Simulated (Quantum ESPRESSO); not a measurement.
# ZnS (4H polytype, cell built by hand): band edges, effective masses and transport

Wanted: the gap, valleys, effective masses and constant-relaxation-time transport of ZnS (4H polytype, cell built by hand).

Calculated with Quantum ESPRESSO 7.5; DFT PBEsol, scalar-relativistic, plane waves, GBRV ultrasoft pseudopotentials.

**1. Set-up**

It takes space group P6_3mc (No. 186, hexagonal). Conventional cell: a = 3.823 Å, b = 3.823 Å, c = 12.486 Å, α = 90.00°, β = 90.00°, γ = 120.00°. Nearest to Zn lie 4 S at 2.34 Å. S has 4 Zn at 2.34 Å nearest. Nearest to S lie 4 Zn at 2.34 Å. Farther neighbours and most contacts between anions are not listed.

**2. A first look on a coarse mesh**

A cheap first run: it tells metal from semiconductor and sets the mesh and the occupations of what follows.

The input, probe.in:

```
&control
   calculation = 'scf'
   prefix = 'x'
   outdir = './tmp'
   pseudo_dir = './pseudo'
   tprnfor = .true.
   tstress = .true.
   verbosity = 'high'
/
&system
   ibrav = 0
   nat = 8
   ntyp = 2
   ecutwfc = 45.0
   ecutrho = 270.0
   occupations = 'smearing'
   smearing = 'gaussian'
   degauss = 0.01
/
&electrons
   conv_thr = 1.0d-07
   mixing_beta = 0.7
   electron_maxstep = 100
/
ATOMIC_SPECIES
 Zn     65.3800  Zn.upf
 S      32.0600  S.upf
CELL_PARAMETERS angstrom
     3.823000000    0.000000000    0.000000000
    -1.911500000    3.310815000    0.000000000
     0.000000000    0.000000000   12.485866000
ATOMIC_POSITIONS crystal
 Zn     0.666667000   0.333333000   0.000000000
 Zn     0.000000000   0.000000000   0.250000000
 Zn     0.333333000   0.666667000   0.500000000
 Zn     0.000000000   0.000000000   0.750000000
 S      0.666667000   0.333333000   0.187500000
 S      0.000000000   0.000000000   0.437500000
 S      0.333333000   0.666667000   0.687500000
 S      0.000000000   0.000000000   0.937500000
K_POINTS automatic
 6 6 2 0 0 0
```

Launch:

```sh
> OMP_NUM_THREADS=1 mpirun -n 4 pw.x -nk 4 -in probe.in > probe.out
```

Log:

```text
Program PWSCF v.7.5

     This program is part of the open-source Quantum ESPRESSO suite
     for quantum simulation of materials; please cite
         "P. Giannozzi et al., J. Phys.:Condens. Matter 21 395502 (2009);
         "P. Giannozzi et al., J. Phys.:Condens. Matter 29 465901 (2017);
         "P. Giannozzi et al., J. Chem. Phys. 152 154105 (2020);
     in publications or presentations arising from this work. More details at

     Message from routine setup:
     using ibrav=0 with symmetry is DISCOURAGED, use correct ibrav instead

     G-vector sticks info
     --------------------
     sticks:   dense  smooth     PW     G-vecs:    dense   smooth      PW
     Sum         955     649    199                79785    43517    7057

     Using Slab Decomposition

     bravais-lattice index     =            0
     lattice parameter (alat)  =       7.2244  a.u.
     unit-cell volume          =    1066.4843 (a.u.)^3
     number of atoms/cell      =            8
     number of atomic types    =            2
     number of electrons       =       104.00
     number of Kohn-Sham states=           62
     kinetic-energy cutoff     =      45.0000  Ry
     charge density cutoff     =     270.0000  Ry
     scf convergence threshold =      1.0E-07
     mixing beta               =       0.7000
     number of iterations used =            8  plain     mixing
     Exchange-correlation= SLA  PW   PSX  PSC
                           (   1   4  10   8   0   0   0)

     celldm(1)=   7.224423  celldm(2)=   0.000000  celldm(3)=   0.000000
     celldm(4)=   0.000000  celldm(5)=   0.000000  celldm(6)=   0.000000

     crystal axes: (cart. coord. in units of alat)
               a(1) = (   1.000000   0.000000   0.000000 )
               a(2) = (  -0.500000   0.866025   0.000000 )
               a(3) = (   0.000000   0.000000   3.265986 )

     reciprocal axes: (cart. coord. in units 2 pi/alat)
               b(1) = (  1.000000  0.577350 -0.000000 )
               b(2) = (  0.000000  1.154701  0.000000 )
               b(3) = (  0.000000 -0.000000  0.306186 )

     PseudoPot. # 1 for Zn read from file:
     ./pseudo/Zn.upf
     Pseudo is Ultrasoft, Zval = 20.0
     Using radial grid of  943 points,  6 beta functions with:
                l(1) =   0
                l(2) =   0
                l(3) =   1
                l(4) =   1
                l(5) =   2
                l(6) =   2
     Q(r) pseudized with  8 coefficients,  rinner =    1.100   1.100   1.100
                                                       1.100   1.100

     PseudoPot. # 2 for S  read from file:
     ./pseudo/S.upf
     Pseudo is Ultrasoft + core correction, Zval =  6.0
     Using radial grid of  907 points,  6 beta functions with:
                l(1) =   0
                l(2) =   0
                l(3) =   1
                l(4) =   1
                l(5) =   2
                l(6) =   2
     Q(r) pseudized with  8 coefficients,  rinner =    1.300   1.300   1.300
                                                       1.300   1.300

     atomic species   valence    mass     pseudopotential
     Zn               20.00    65.38000     Zn( 1.00)
     S                 6.00    32.06000     S ( 1.00)

     12 Sym. Ops. (no inversion) found ( 6 have fractional translation)

                                    s                        frac. trans.

      isym =  1     identity

 cryst.   s( 1) = (     1          0          0      )
                  (     0          1          0      )
                  (     0          0          1      )

 cart.    s( 1) = (  1.0000000  0.0000000  0.0000000 )
                  (  0.0000000  1.0000000  0.0000000 )
                  (  0.0000000  0.0000000  1.0000000 )

      isym =  2     180 deg rotation - cart. axis [0,0,1]

 cryst.   s( 2) = (    -1          0          0      )    f =(  0.0000000 )
                  (     0         -1          0      )       (  0.0000000 )
                  (     0          0          1      )       (  0.5000000 )

 cart.    s( 2) = ( -1.0000000  0.0000000  0.0000000 )    f =(  0.0000000 )
                  (  0.0000000 -1.0000000  0.0000000 )       (  0.0000000 )
                  (  0.0000000  0.0000000  1.0000000 )       (  1.6329932 )

      isym =  3      60 deg rotation - cryst. axis [0,0,1]

 cryst.   s( 3) = (     1          1          0      )    f =( -0.0000010 )
                  (    -1          0          0      )       (  0.0000000 )
                  (     0          0          1      )       (  0.5000000 )

 cart.    s( 3) = (  0.5000000 -0.8660254  0.0000000 )    f =( -0.0000010 )
                  (  0.8660254  0.5000000  0.0000000 )       (  0.0000000 )
                  (  0.0000000  0.0000000  1.0000000 )       (  1.6329932 )

      isym =  4      60 deg rotation - cryst. axis [0,0,-1]

 cryst.   s( 4) = (     0         -1          0      )    f =( -0.0000000 )
                  (     1          1          0      )       (  0.0000010 )
                  (     0          0          1      )       (  0.5000000 )

 cart.    s( 4) = (  0.5000000  0.8660254  0.0000000 )    f =( -0.0000005 )
                  ( -0.8660254  0.5000000  0.0000000 )       (  0.0000009 )
                  (  0.0000000  0.0000000  1.0000000 )       (  1.6329932 )

      isym =  5     120 deg rotation - cryst. axis [0,0,1]

 cryst.   s( 5) = (     0          1          0      )
                  (    -1         -1          0      )
                  (     0          0          1      )

 cart.    s( 5) = ( -0.5000000 -0.8660254  0.0000000 )
                  (  0.8660254 -0.5000000  0.0000000 )
                  (  0.0000000  0.0000000  1.0000000 )

      isym =  6     120 deg rotation - cryst. axis [0,0,-1]

 cryst.   s( 6) = (    -1         -1          0      )
                  (     1          0          0      )
                  (     0          0          1      )

 cart.    s( 6) = ( -0.5000000  0.8660254  0.0000000 )
                  ( -0.8660254 -0.5000000  0.0000000 )
                  (  0.0000000  0.0000000  1.0000000 )

      isym =  7     inv. 180 deg rotation - cart. axis [0,1,0]

 cryst.   s( 7) = (     1          0          0      )    f =( -0.0000010 )
                  (    -1         -1          0      )       (  0.0000000 )
                  (     0          0          1      )       (  0.5000000 )

 cart.    s( 7) = (  1.0000000  0.0000000  0.0000000 )    f =( -0.0000010 )
                  (  0.0000000 -1.0000000  0.0000000 )       (  0.0000000 )
                  (  0.0000000  0.0000000  1.0000000 )       (  1.6329932 )

[...]
11.2177  11.2178  13.0355  13.0356  13.9628  13.9629

     occupation numbers
[...]
0.0000   0.0000   0.0000   0.0000   0.0000   0.0000

          k = 0.1667 0.2887 0.0000 (  5444 PWs)   bands (ev):

  -117.9489-117.9489-117.9397-117.9396 -72.2787 -72.2787 -72.2786 -72.2786
[...]
occupation numbers
[...]
k = 0.1667 0.2887-0.1531 (  5434 PWs)   bands (ev):

  -117.9489-117.9489-117.9397-117.9396 -72.2787 -72.2787 -72.2786 -72.2786
[...]
occupation numbers
[...]
k = 0.1667 0.4811 0.0000 (  5442 PWs)   bands (ev):

  -117.9489-117.9489-117.9397-117.9396 -72.2788 -72.2787 -72.2787 -72.2786
[...]
occupation numbers
[...]
k = 0.1667 0.4811-0.1531 (  5430 PWs)   bands (ev):

  -117.9489-117.9489-117.9397-117.9396 -72.2788 -72.2787 -72.2787 -72.2786
[...]
occupation numbers
[...]
0.0000   0.0000   0.0000   0.0000   0.0000   0.0000

          k = 0.3333 0.5774 0.0000 (  5454 PWs)   bands (ev):

  -117.9489-117.9489-117.9397-117.9396 -72.2788 -72.2788 -72.2787 -72.2787
[...]
11.7578  12.4626  13.3944  13.3944  13.8702  14.5235

     occupation numbers
[...]
0.0000   0.0000   0.0000   0.0000   0.0000   0.0000

          k = 0.3333 0.5774-0.1531 (  5448 PWs)   bands (ev):

  -117.9489-117.9489-117.9397-117.9396 -72.2788 -72.2787 -72.2787 -72.2787
[...]
4.8163   4.8163   5.0178   5.0178  10.8925  10.8925  11.7647  11.7647
    12.6821  12.6822  13.3131  13.3131  13.9917  13.9917

     occupation numbers
     1.0000   1.0000   1.0000   1.0000   1.0000   1.0000   1.0000   1.0000
     1.0000   1.0000   1.0000   1.0000   1.0000   1.0000   1.0000   1.0000
     1.0000   1.0000   1.0000   1.0000   1.0000   1.0000   1.0000   1.0000
     1.0000   1.0000   1.0000   1.0000   1.0000   1.0000   1.0000   1.0000
     1.0000   1.0000   1.0000   1.0000   1.0000   1.0000   1.0000   1.0000
     1.0000   1.0000   1.0000   1.0000   1.0000   1.0000   1.0000   1.0000
     1.0000   1.0000   1.0000   1.0000   0.0000   0.0000   0.0000   0.0000
     0.0000   0.0000   0.0000   0.0000   0.0000   0.0000

     the Fermi energy is     7.4923 ev

!    total energy              =   -1941.48365124 Ry
     estimated scf accuracy    <       0.00000005 Ry
     smearing contrib. (-TS)   =      -0.00000000 Ry
     internal energy E=F+TS    =   -1941.48365124 Ry

     The total energy is F=E-TS. E is the sum of the following terms:
     one-electron contribution =   -1819.81733795 Ry
     hartree contribution      =     936.44269105 Ry
     xc contribution           =    -200.50821535 Ry
     ewald contribution        =    -857.60078900 Ry

     convergence has been achieved in   8 iterations

     Forces acting on atoms (cartesian axes, Ry/au):

     atom    1 type  1   force =     0.00000000    0.00000000   -0.00062936
     atom    2 type  1   force =    -0.00000000   -0.00000000    0.00041400
     atom    3 type  1   force =    -0.00000000   -0.00000000   -0.00062936
     atom    4 type  1   force =    -0.00000000   -0.00000000    0.00041400
     atom    5 type  2   force =    -0.00000000   -0.00000000    0.00118041
     atom    6 type  2   force =     0.00000000    0.00000000   -0.00096505
     atom    7 type  2   force =     0.00000000    0.00000000    0.00118041
     atom    8 type  2   force =    -0.00000000   -0.00000000   -0.00096505
     The non-local contrib.  to forces
     atom    1 type  1   force =     0.00000000   -0.00000000   -0.00162057
     atom    2 type  1   force =    -0.00000000    0.00000000   -0.00293277
     atom    3 type  1   force =     0.00000000    0.00000000   -0.00162057
     atom    4 type  1   force =     0.00000000    0.00000000   -0.00293277
     atom    5 type  2   force =     0.00000000    0.00000000    0.00190816
     atom    6 type  2   force =     0.00000000    0.00000000    0.00046106
     atom    7 type  2   force =    -0.00000000    0.00000000    0.00190816
     atom    8 type  2   force =     0.00000000   -0.00000000    0.00046106
     The ionic contribution  to forces
[...]
The local contribution  to forces
[...]
The core correction contribution to forces
[...]
The Hubbard contrib.    to forces
[...]
The SCF correction term to forces
     atom    1 type  1   force =    -0.00000011    0.00000007   -0.00049228
     atom    2 type  1   force =     0.00000011   -0.00000006    0.00046834
     atom    3 type  1   force =     0.00000034   -0.00000020   -0.00049228
     atom    4 type  1   force =     0.00000011   -0.00000006    0.00046834
     atom    5 type  2   force =    -0.00000000    0.00000000    0.00015887
     atom    6 type  2   force =    -0.00000000    0.00000000   -0.00013659
     atom    7 type  2   force =     0.00000000   -0.00000000    0.00015886
     atom    8 type  2   force =     0.00000000   -0.00000000   -0.00013659

     Total force =     0.002405     Total SCF correction =     0.001006
     SCF correction compared to forces is large: reduce conv_thr to get better values

     Computing stress (Cartesian axis) and pressure

          total   stress  (Ry/bohr**3)                   (kbar)     P=      -21.07
  -0.00014753   0.00000000   0.00000000          -21.70        0.00        0.00
   0.00000000  -0.00014753   0.00000000            0.00      -21.70        0.00
   0.00000000   0.00000000  -0.00013455            0.00        0.00      -19.79

     kinetic stress (kbar)  17654.29      0.00      0.00
                                0.00  17654.29      0.00
                                0.00      0.00  17654.44

     local   stress (kbar) -13396.28      0.03      0.00
                                0.03 -13396.24     -0.00
                                0.00     -0.00 -14385.82

     nonloc. stress (kbar)    750.20     -0.00      0.00
                               -0.00    750.20      0.00
                                0.00      0.00    749.44

     hartree stress (kbar)  42913.43     -0.00      0.00
                               -0.00  42913.43     -0.00
                                0.00     -0.00  43340.99

     exc-cor stress (kbar)  -6168.69     -0.00     -0.00
                               -0.00  -6168.69      0.00
                               -0.00      0.00  -6168.49

     corecor stress (kbar)  -2155.66      0.00      0.00
                                0.00  -2155.66     -0.00
                                0.00     -0.00  -2155.57

     ewald   stress (kbar) -39618.99     -0.04      0.00
                               -0.04 -39619.04     -0.00
                                0.00     -0.00 -39054.78

     hubbard stress (kbar)      0.00      0.00      0.00
                                0.00      0.00      0.00
                                0.00      0.00      0.00

     DFT-D   stress (kbar)      0.00      0.00      0.00
[...]
XDM     stress (kbar)      0.00      0.00      0.00
[...]
dft-nl  stress (kbar)      0.00      0.00      0.00
                                0.00      0.00      0.00
                                0.00      0.00      0.00

     TS-vdW  stress (kbar)      0.00      0.00      0.00
                                0.00      0.00      0.00
                                0.00      0.00      0.00

     MDB     stress (kbar)      0.00      0.00      0.00
                                0.00      0.00      0.00
                                0.00      0.00      0.00

     3D-RISM stress (kbar)      0.00      0.00      0.00
                                0.00      0.00      0.00
                                0.00      0.00      0.00

     Writing all to output data dir ./tmp/x.save/ :
     XML data file, charge density, pseudopotentials, collected wavefunctions

   JOB DONE.
```

The job ended after 29 s (4 MPI ranks of Arm Neoverse V2, shared host; peak memory 0.19 GiB).

This step gave:

```
free energy                  : -26415.2308 eV
energy per atom              : -3301.9038 eV
volume per atom              : 19.75 Å³
pressure                     : -2.106 GPa
gap on the ground-state mesh : 2.002 eV
```

The cell starts stretched (-2.1 GPa), and the mesh shows a gap of 2.00 eV.

(Part 1 of 6 ends here.)

[Launcher and loader lines and one remark on files are left out of these logs.]

[Logs are printed without paths, hosts, clocks, repeated set-up lines and the standing remarks that a program may print on its own settings, such as how far it seeks lower states.]

[Hosts, paths, dates, database ids (printed as entryN), source tags and the programs' standing remarks are cut or masked in the printed files.]
